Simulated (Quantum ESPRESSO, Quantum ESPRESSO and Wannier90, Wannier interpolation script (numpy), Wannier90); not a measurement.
## Berry curvature and Hall response of 1T MnSTe monolayer

How large a transverse current does the Berry curvature of 1T MnSTe monolayer drive, and how does it follow the filling?

Main program and level: Quantum ESPRESSO and Wannier90; PBE, plane waves, spinors with spin–orbit coupling; Wannier interpolation.

## Step 1: The structure

The cell holds 3 atoms: 1 Mn, 1 S and 1 Te. Its edges and angles: a = 3.574 Å, b = 3.574 Å, c = 15.970 Å, α = 90.0°, β = 90.0°, γ = 120.0°. own sheet built from covalent radii, 13 A of vacuum; start for a relaxation. Vacuum lies along c.

Structure file:

```cif
data_structure
_symmetry_space_group_name_H-M 'P 1'
_symmetry_Int_Tables_number 1
_cell_length_a 3.5741
_cell_length_b 3.5741
_cell_length_c 15.9700
_cell_angle_alpha 90.000
_cell_angle_beta 90.000
_cell_angle_gamma 120.000
_cell_volume 176.67
loop_
_atom_site_label
_atom_site_type_symbol
_atom_site_fract_x
_atom_site_fract_y
_atom_site_fract_z
_atom_site_occupancy
Mn1 Mn 0.00000 0.00000 0.51160 1
S2 S 0.33333 0.66667 0.58725 1
Te3 Te 0.66667 0.33333 0.40115 1
```

 

## Step 2: Coarse relaxation

The built sheet is only a guess, so atoms and in-plane cell are relaxed first, cheaply: no spin–orbit coupling and a coarse mesh. The height of the cell is held.

relax.in reads:

```
&control
  calculation = 'vc-relax', prefix = 'w', outdir = './tmp', pseudo_dir = './pseudo', forc_conv_thr = 2e-03, etot_conv_thr = 1e-5, nstep = 45
/
&system
  ibrav = 0, nat = 3, ntyp = 3
  ecutwfc = 86
  occupations = 'smearing', smearing = 'fd', degauss = 0.003675
  nspin = 2
  starting_magnetization(1) = 0.400
/
&electrons
  conv_thr = 1e-09, mixing_beta = 0.4, electron_maxstep = 100
/
&ions
/
&cell
  cell_dofree = '2Dxy', press_conv_thr = 2.0
/
CELL_PARAMETERS angstrom
 3.5740600000 0.0000000000 0.0000000000
 -1.7870300000 3.0952270000 0.0000000000
 0.0000000000 0.0000000000 15.9700000000
ATOMIC_SPECIES
 Mn 1.0 Mn.upf
 S 1.0 S.upf
 Te 1.0 Te.upf
ATOMIC_POSITIONS crystal
 Mn 0.0000000000 0.0000000000 0.5115962500
 S 0.3333333300 0.6666666700 0.5872537600
 Te 0.6666666700 0.3333333300 0.4011499900
K_POINTS automatic
 5 5 1 0 0 0
```

The run is started by

```console
$ OMP_NUM_THREADS=1 mpirun -n 4 pw.x -nk 4 -in relax.in > relax.out
```

Output:

```text
[excerpt: banner, timings and solver notes left out]
Program PWSCF v.7.5 starts
     bravais-lattice index     =            0
     lattice parameter (alat)  =       6.7540  a.u.
     unit-cell volume          =    1192.2185 (a.u.)^3
     number of atoms/cell      =            3
     number of atomic types    =            3
     number of electrons       =        37.00
     number of Kohn-Sham states=           23
[...]
Called by *egterg:
     Called by h_psi:
                                        0.00s GPU  (    1135 calls)
     General routines
     Parallel routines
=------------------------------------------------------------------------------=
   JOB DONE.
=------------------------------------------------------------------------------=
=------------------------------------------------------------------------------=
   JOB DONE.
=------------------------------------------------------------------------------=
[key lines of the parts left out:]
!    total energy              =    -449.70711920 Ry
total magnetization       =     3.16 Bohr mag/cell
the Fermi energy is     0.5838 ev
convergence has been achieved in  18 iterations
```

Wall time 4.4 min (4 MPI ranks of Intel Xeon Platinum 8259CL at 2.50GHz (Skylake/Cascade Lake), shared host); 18 min of CPU time.

Over 7 geometries the lattice constant goes from 3.574 to 3.557 Å and the thickness between the outer atoms from 2.97 to 2.90 Å; the total force ends at 0.006 eV/Å.

## Step 3: Relaxation

A finer mesh and a tighter force limit finish the relaxation; a new start also renews the basis for the changed cell.

relax.in reads:

```
&control
  calculation = 'vc-relax', prefix = 'w', outdir = './tmp', pseudo_dir = './pseudo', forc_conv_thr = 4e-04, etot_conv_thr = 1e-5, nstep = 45
/
&system
  ibrav = 0, nat = 3, ntyp = 3
  ecutwfc = 86
  occupations = 'smearing', smearing = 'fd', degauss = 0.003675
  nspin = 2
  starting_magnetization(1) = 0.400
/
&electrons
  conv_thr = 1e-09, mixing_beta = 0.4, electron_maxstep = 100
/
&ions
/
&cell
  cell_dofree = '2Dxy', press_conv_thr = 0.5
/
CELL_PARAMETERS angstrom
 3.5569872554 0.0000000000 0.0000000000
 -1.7784936277 3.0804413241 0.0000000000
 0.0000000000 0.0000000000 15.9700000000
ATOMIC_SPECIES
 Mn 1.0 Mn.upf
 S 1.0 S.upf
 Te 1.0 Te.upf
ATOMIC_POSITIONS crystal
 Mn 0.0000000000 0.0000000000 0.5129008950
 S 0.3333333333 0.6666666667 0.5843236428
 Te 0.6666666667 0.3333333333 0.4027754622
K_POINTS automatic
 7 7 1 0 0 0
```

Output:

```text
[excerpt: banner, timings and solver notes left out]
[banner, memory and clock lines left out]
     bravais-lattice index     =            0
     lattice parameter (alat)  =       6.7217  a.u.
     unit-cell volume          =    1180.8555 (a.u.)^3
     number of atoms/cell      =            3
     number of atomic types    =            3
     number of electrons       =        37.00
[...]
0.00000000   0.00000000  -0.00000928            0.00        0.00       -1.36
     XML data file, charge density, pseudopotentials, collected wavefunctions
                                        0.00s GPU  (     984 calls)
Note: The following floating-point exceptions are signalling: IEEE_DENORMAL
                                        0.00s GPU  (     984 calls)
Note: The following floating-point exceptions are signalling: IEEE_DENORMAL
[key lines of the parts left out:]
!    total energy              =    -449.71126029 Ry
total magnetization       =     3.06 Bohr mag/cell
the Fermi energy is     0.6961 ev
convergence has been achieved in  17 iterations
```

Run time: 3.4 min. Hardware: 4 MPI ranks; 13 min of CPU time.

Over 4 geometries the lattice constant goes from 3.557 to 3.554 Å and the thickness between the outer atoms from 2.90 to 2.89 Å; the total force ends at 0.012 eV/Å.

## Step 4: SCF on spinors

Without spin–orbit coupling the anomalous Hall conductivity of a collinear magnet vanishes, so the run uses two-component states. It also sets the energy scale for the windows of the Wannier step. With the coupling on, the direction of the moments lowers the symmetry and decides which components may be finite.

Starting order: parallel moments, majority spin along (0.00, 0.00, 1.00).

scf.in reads:

```
&control
  calculation = 'scf', prefix = 'w', outdir = './tmp', pseudo_dir = './pseudo'
/
&system
  ibrav = 0, nat = 3, ntyp = 3
  ecutwfc = 98
  occupations = 'smearing', smearing = 'fd', degauss = 0.003675
  nbnd = 49
  noncolin = .true., lspinorb = .true.
  starting_magnetization(1) = 0.400, angle1(1) = 0.0000, angle2(1) = 0.0000
/
&electrons
  conv_thr = 1e-09, mixing_beta = 0.7, mixing_mode = 'plain', electron_maxstep = 100
/
CELL_PARAMETERS angstrom
 3.55436217 0.00000000 0.00000000
 -1.77718109 3.07816794 0.00000000
 0.00000000 0.00000000 15.97000000
ATOMIC_SPECIES
 Mn 1.0 Mn.upf
 S 1.0 S.upf
 Te 1.0 Te.upf
ATOMIC_POSITIONS crystal
 Mn -0.00000000 -0.00000000 0.51253456
 S 0.33333333 0.66666667 0.58434395
 Te 0.66666667 0.33333333 0.40312149
K_POINTS automatic
 7 7 1 0 0 0
```

The run is started by

```console
$ OMP_NUM_THREADS=1 mpirun -n 4 pw.x -nk 4 -in scf.in > scf.out
```

Output:

```text
[excerpt: banner, timings and solver notes left out]
[banner, memory and clock lines left out]
     bravais-lattice index     =            0
     lattice parameter (alat)  =       6.7168  a.u.
     unit-cell volume          =    1179.1132 (a.u.)^3
     number of atoms/cell      =            3
     number of atomic types    =            3
     number of electrons       =        37.00
     number of Kohn-Sham states=           49
     kinetic-energy cutoff     =      98.0000  Ry
     charge density cutoff     =     392.0000  Ry
     scf convergence threshold =      1.0E-09
     mixing beta               =       0.7000
     number of iterations used =            8  plain     mixing
     Exchange-correlation= PBE
                           (   1   4   3   4   0   0   0)
     Noncollinear calculation with spin-orbit
     celldm(1)=   6.716771  celldm(2)=   0.000000  celldm(3)=   0.000000
     celldm(4)=   0.000000  celldm(5)=   0.000000  celldm(6)=   0.000000
     crystal axes: (cart. coord. in units of alat)
               a(1) = (   1.000000   0.000000   0.000000 )
               a(2) = (  -0.500000   0.866025   0.000000 )
               a(3) = (   0.000000   0.000000   4.493071 )
     reciprocal axes: (cart. coord. in units 2 pi/alat)
               b(1) = (  1.000000  0.577350 -0.000000 )
               b(2) = (  0.000000  1.154701  0.000000 )
               b(3) = (  0.000000 -0.000000  0.222565 )
     PseudoPot. # 1 for Mn read from file:
     ./pseudo/Mn.upf
     Pseudo is Norm-conserving + core correction, Zval = 15.0
     Generated using ONCVPSP code by D. R. Hamann
     PseudoPot. # 2 for S  read from file:
     ./pseudo/S.upf
     Pseudo is Norm-conserving + core correction, Zval =  6.0
     Generated using ONCVPSP code by D. R. Hamann
     PseudoPot. # 3 for Te read from file:
     ./pseudo/Te.upf
     Pseudo is Norm-conserving + core correction, Zval = 16.0
     Generated using ONCVPSP code by D. R. Hamann
     atomic species   valence    mass     pseudopotential
     Mn               15.00     1.00000     Mn( 1.00)
     S                 6.00     1.00000     S ( 1.00)
     Te               16.00     1.00000     Te( 1.00)
      6 Sym. Ops. (no inversion) found
   Cartesian axes
     site n.     atom                  positions (alat units)
         1        Mn     tau(   1) = (   0.0000000   0.0000000   2.3028539  )
[... cut ...]
          k =-0.1429 0.2474 0.0000 ( 19341 PWs)   bands (ev):
   -80.7480 -77.6192 -50.1365 -49.6720 -49.2029 -46.5775 -46.2149 -45.8518
   -37.2484 -37.2355 -37.2096 -37.2044 -35.7961 -35.7741 -35.7651 -35.7442
   -35.7434 -35.7344 -12.5579 -12.5191 -11.1095 -11.0280  -4.2709  -3.9301
    -3.7074  -3.4133  -3.2066  -2.7922  -2.4908  -2.4085  -2.0252  -1.8974
    -1.0172  -0.7789  -0.5895  -0.3888   0.1531   1.1963   1.2477   1.5287
     1.6591   2.1501   2.5148   2.7152   5.5024   5.5471   6.2748   6.3947
     7.1205
          k =-0.1429 0.4124 0.0000 ( 19291 PWs)   bands (ev):
   -80.7478 -77.6189 -50.1390 -49.6716 -49.2055 -46.5804 -46.2144 -45.8555
   -37.2461 -37.2332 -37.2091 -37.2037 -35.7926 -35.7716 -35.7645 -35.7446
   -35.7416 -35.7324 -12.0852 -12.0491 -10.5456 -10.4598  -4.6139  -4.1999
    -4.0368  -3.7564  -3.4468  -3.2659  -2.5828  -2.5345  -2.4434  -1.9331
    -1.6891  -1.4212  -1.2861  -1.0774  -0.3931   0.9482   1.1404   1.5187
     1.6801   1.7382   2.4314   2.8480   5.5996   5.9154   6.6869   6.9263
     7.1242
          k =-0.1429 0.5774 0.0000 ( 19292 PWs)   bands (ev):
   -80.7476 -77.6188 -50.1402 -49.6714 -49.2067 -46.5817 -46.2142 -45.8572
   -37.2450 -37.2322 -37.2088 -37.2035 -35.7910 -35.7710 -35.7639 -35.7448
   -35.7408 -35.7315 -11.8666 -11.8314 -10.1808 -10.0861  -5.2281  -4.9116
    -4.1840  -3.9888  -3.3290  -3.2765  -2.6258  -2.4049  -2.1370  -2.0215
    -1.8853  -1.6865  -1.6321  -1.3804  -0.7978   1.0092   1.1804   1.5656
     1.6176   1.7822   2.3296   2.9829   5.0470   5.4340   7.1440   7.2977
     7.4216
          k =-0.2857 0.4949 0.0000 ( 19299 PWs)   bands (ev):
   -80.7476 -77.6187 -50.1406 -49.6714 -49.2069 -46.5819 -46.2141 -45.8578
   -37.2447 -37.2318 -37.2088 -37.2034 -35.7902 -35.7689 -35.7654 -35.7451
   -35.7408 -35.7316 -11.8320 -11.7953 -10.0881  -9.9903  -4.6592  -4.3408
    -4.2938  -3.9556  -3.8163  -3.3998  -3.1816  -2.5489  -2.5006  -2.3815
    -1.8986  -1.7619  -1.5498  -1.4242  -0.9034   0.4448   1.3201   1.4604
     1.6335   1.7296   2.1993   2.9744   5.4426   5.8153   6.8234   7.1134
     7.8456
     the Fermi energy is     0.7083 ev
!    total energy              =    -449.58689720 Ry
     estimated scf accuracy    <          4.2E-10 Ry
     smearing contrib. (-TS)   =      -0.00062316 Ry
     internal energy E=F+TS    =    -449.58627404 Ry
     The total energy is F=E-TS. E is the sum of the following terms:
     one-electron contribution =   -1411.99648046 Ry
     hartree contribution      =     707.45778753 Ry
     xc contribution           =     -92.15298718 Ry
     ewald contribution        =     347.10540607 Ry
     total magnetization       =     0.00     0.00     3.07 Bohr mag/cell
     absolute magnetization    =     3.57 Bohr mag/cell
     convergence has been achieved in  14 iterations
     XML data file, charge density, pseudopotentials, collected wavefunctions
                                        0.00s GPU  (     250 calls)
                                        0.00s GPU  (     250 calls)
```

It took 4 min on 4 MPI ranks; 16 min of CPU time.

This step gave:

| Item | Value |
| --- | --- |
| Fermi energy | 0.7083 eV |
| magnetization | 0, 0, 3.07 μB |
| absolute magnetization | 3.57 μB |

Spin moment in the sphere by atom:

| atom | x (μB) | y (μB) | z (μB) | size |
| --- | --- | --- | --- | --- |
| Mn1 | 0.00 | 0.00 | 2.97 | 2.97 |
| S2 | 0.00 | 0.00 | -0.01 | 0.01 |
| Te3 | 0.00 | 0.00 | -0.11 | 0.11 |

The run ends ferromagnetic, in the typed pattern.

## Step 5: States along a path

A path that lies mostly off the mesh serves as the test of the interpolation.

bands.in reads:

```
&control
  calculation = 'bands', prefix = 'w', outdir = './tmp', pseudo_dir = './pseudo', verbosity = 'low'
/
&system
  ibrav = 0, nat = 3, ntyp = 3
  ecutwfc = 98
  occupations = 'smearing', smearing = 'fd', degauss = 0.003675
  nbnd = 49
  noncolin = .true., lspinorb = .true.
  starting_magnetization(1) = 0.400, angle1(1) = 0.0000, angle2(1) = 0.0000
/
&electrons
  conv_thr = 1e-09, mixing_beta = 0.7, mixing_mode = 'plain', electron_maxstep = 100, diago_full_acc = .true.
/
CELL_PARAMETERS angstrom
 3.55436217 0.00000000 0.00000000
 -1.77718109 3.07816794 0.00000000
 0.00000000 0.00000000 15.97000000
ATOMIC_SPECIES
 Mn 1.0 Mn.upf
 S 1.0 S.upf
 Te 1.0 Te.upf
ATOMIC_POSITIONS crystal
 Mn -0.00000000 -0.00000000 0.51253456
 S 0.33333333 0.66666667 0.58434395
 Te 0.66666667 0.33333333 0.40312149
K_POINTS crystal_b
4
 0.00000000 0.00000000 0.00000000 10
 0.50000000 0.00000000 0.00000000 10
 0.33333333 0.33333333 0.00000000 10
 0.00000000 0.00000000 0.00000000 10
```

The run is started by

```console
$ OMP_NUM_THREADS=1 mpirun -n 4 pw.x -nk 4 -in bands.in > bands.out
```

Output:

```text
[excerpt: banner, timings and solver notes left out]
[banner, memory and clock lines left out]
     bravais-lattice index     =            0
     lattice parameter (alat)  =       6.7168  a.u.
     unit-cell volume          =    1179.1132 (a.u.)^3
     number of atoms/cell      =            3
     number of atomic types    =            3
     number of electrons       =        37.00
     number of Kohn-Sham states=           49
     kinetic-energy cutoff     =      98.0000  Ry
     charge density cutoff     =     392.0000  Ry
     Exchange-correlation= PBE
[...]
-80.7480 -77.6193 -50.1329 -49.6722 -49.1990 -46.5733 -46.2154 -45.8468
   -37.2517 -37.2384 -37.2103 -37.2055 -35.8011 -35.7784 -35.7649 -35.7461
   -35.7435 -35.7368 -13.1133 -13.0712 -11.6044 -11.5229  -4.6057  -4.1448
    -3.6048  -3.5973  -2.3694  -2.3061  -2.2181  -2.1928  -2.0728  -1.2197
    -0.3278   0.7557   0.8131   0.8623   1.0614   1.2075   1.5926   1.7897
     2.5185   3.1141   3.5002   3.8201   4.4948   4.5499   5.5630   5.6224
     5.7091
     XML data file, pseudopotentials, collected wavefunctions
                                        0.00s GPU  (     526 calls)
                                        0.00s GPU  (     526 calls)
```

Wall time 6.1 min (4 MPI ranks); 24 min of CPU time.

## Step 6: States on the Wannier mesh

This interface needs every point of a uniform mesh, without symmetry, and many empty states for the outer window.

nscf.in reads:

```
&control
  calculation = 'nscf', prefix = 'w', outdir = './tmp', pseudo_dir = './pseudo', verbosity = 'low'
/
&system
  ibrav = 0, nat = 3, ntyp = 3
  ecutwfc = 98
  occupations = 'smearing', smearing = 'fd', degauss = 0.003675
  nbnd = 112
  noncolin = .true., lspinorb = .true.
  starting_magnetization(1) = 0.400, angle1(1) = 0.0000, angle2(1) = 0.0000
  nosym = .true., noinv = .true.
/
&electrons
  conv_thr = 1e-09, mixing_beta = 0.7, mixing_mode = 'plain', electron_maxstep = 100, diago_full_acc = .true.
/
CELL_PARAMETERS angstrom
 3.55436217 0.00000000 0.00000000
 -1.77718109 3.07816794 0.00000000
 0.00000000 0.00000000 15.97000000
ATOMIC_SPECIES
 Mn 1.0 Mn.upf
 S 1.0 S.upf
 Te 1.0 Te.upf
ATOMIC_POSITIONS crystal
 Mn -0.00000000 -0.00000000 0.51253456
 S 0.33333333 0.66666667 0.58434395
 Te 0.66666667 0.33333333 0.40312149
K_POINTS crystal
25
 0.0000000000 0.0000000000 0.0000000000 0.04000000
 0.0000000000 0.2000000000 0.0000000000 0.04000000
 0.0000000000 0.4000000000 0.0000000000 0.04000000
 ... (the rest of the uniform mesh)
```

The run is started by

```console
$ OMP_NUM_THREADS=1 mpirun -n 4 pw.x -nk 4 -in nscf.in > nscf.out
```

Output:

```text
[excerpt: banner, timings and solver notes left out]
[banner, memory and clock lines left out]
     bravais-lattice index     =            0
     lattice parameter (alat)  =       6.7168  a.u.
     unit-cell volume          =    1179.1132 (a.u.)^3
     number of atoms/cell      =            3
     number of atomic types    =            3
     number of electrons       =        37.00
     number of Kohn-Sham states=          112
     kinetic-energy cutoff     =      98.0000  Ry
     charge density cutoff     =     392.0000  Ry
[...]
13.2223  13.2702  13.9229  14.0190  14.0675  14.1408  14.3702  14.4584
    14.8100  14.8690  15.2039  15.2893  15.3341  15.3831  15.9895  16.0423
    16.4871  16.6123  17.2009  17.2462  17.2666  17.3521  17.6998  17.8105
    17.8691  17.9412  18.1568  18.2689  18.4270  18.4684  19.3858  19.4785
    19.5857  19.8579  20.1025  20.2647  20.6421  20.7020  21.1469  21.3065
     the Fermi energy is     0.6288 ev
     (compare with:     0.7083 eV, computed in scf)
     XML data file, pseudopotentials, collected wavefunctions
                                        0.00s GPU  (     433 calls)
                                        0.00s GPU  (     433 calls)
```

Wall time 15 min (4 MPI ranks).

## Step 7: The interface to Wannier90

Overlaps between neighbouring points give spreads and the position operator; the spin matrices serve the spin current.

pw2wan.in reads:

```
&inputpp
  outdir = './tmp', prefix = 'w', seedname = 'w'
  write_mmn = .true., write_amn = .true., write_spn = .true., spn_formatted = .true.
/
```

The run is started by

```console
$ OMP_NUM_THREADS=1 mpirun -n 4 pw2wannier90.x -in pw2wan.in > pw2wannier90.out
```

Output:

```text
[excerpt: banner, timings and solver notes left out]
[banner, memory and clock lines left out]
     Reading nscf_save data
     ./tmp/w.save/
     IMPORTANT: XC functional enforced from input :
     Exchange-correlation= PBE
                           (   1   4   3   4   0   0   0)
     Any further DFT definition will be discarded
     Please, verify this is what you really want
     Reading collected, re-writing distributed wavefunctions
      Spin CASE ( non-collinear )
  Wannier mode is: standalone
  -----------------
  *** Reading nnkp
  -----------------
[...]
0.000000    0.000000    2.302833  2  1  1    1.000000
[... cut ...]
  *** Compute  A projections
  Number of local k points =       25
  AMN calculated
  ---------------
  *** Compute  M
  ---------------
  Number of local k points =       25
  MMN calculated
  ------------------
  *** Compute  Spin
  ------------------
  Number of local k points =       25
  SPIN calculated
  *** Orbital terms are not computed
  *** SHC terms are not computed
  ----------------
  *** Write bands
  ----------------
  *** Plot info is not printed
  *** Parity info is not printed
  ------------
  *** Stop pp
  ------------
     Internal routines:
     Internal routines:
```

It took 1.9 min on 4 MPI ranks; 7.7 min of CPU time.

(Continued in part 2 of 3.)

[Logs and program files are shortened in this print: banners, set-up blocks, solver, clock and traceback lines can be left out without a mark of their own.]

[Logs are printed without paths, hosts, clocks, repeated set-up lines and the standing remarks that a program may print on its own settings, such as how far it seeks lower states.]

[Hosts, paths, dates, database ids (printed as entryN), source tags and the programs' standing remarks are cut or masked in the printed files.]

[Where a cell is said to come from a database of computed structures, the database is the Materials Project.]

[Lattice constants of own cells that a recipe calls measured were typed without a cited source.]
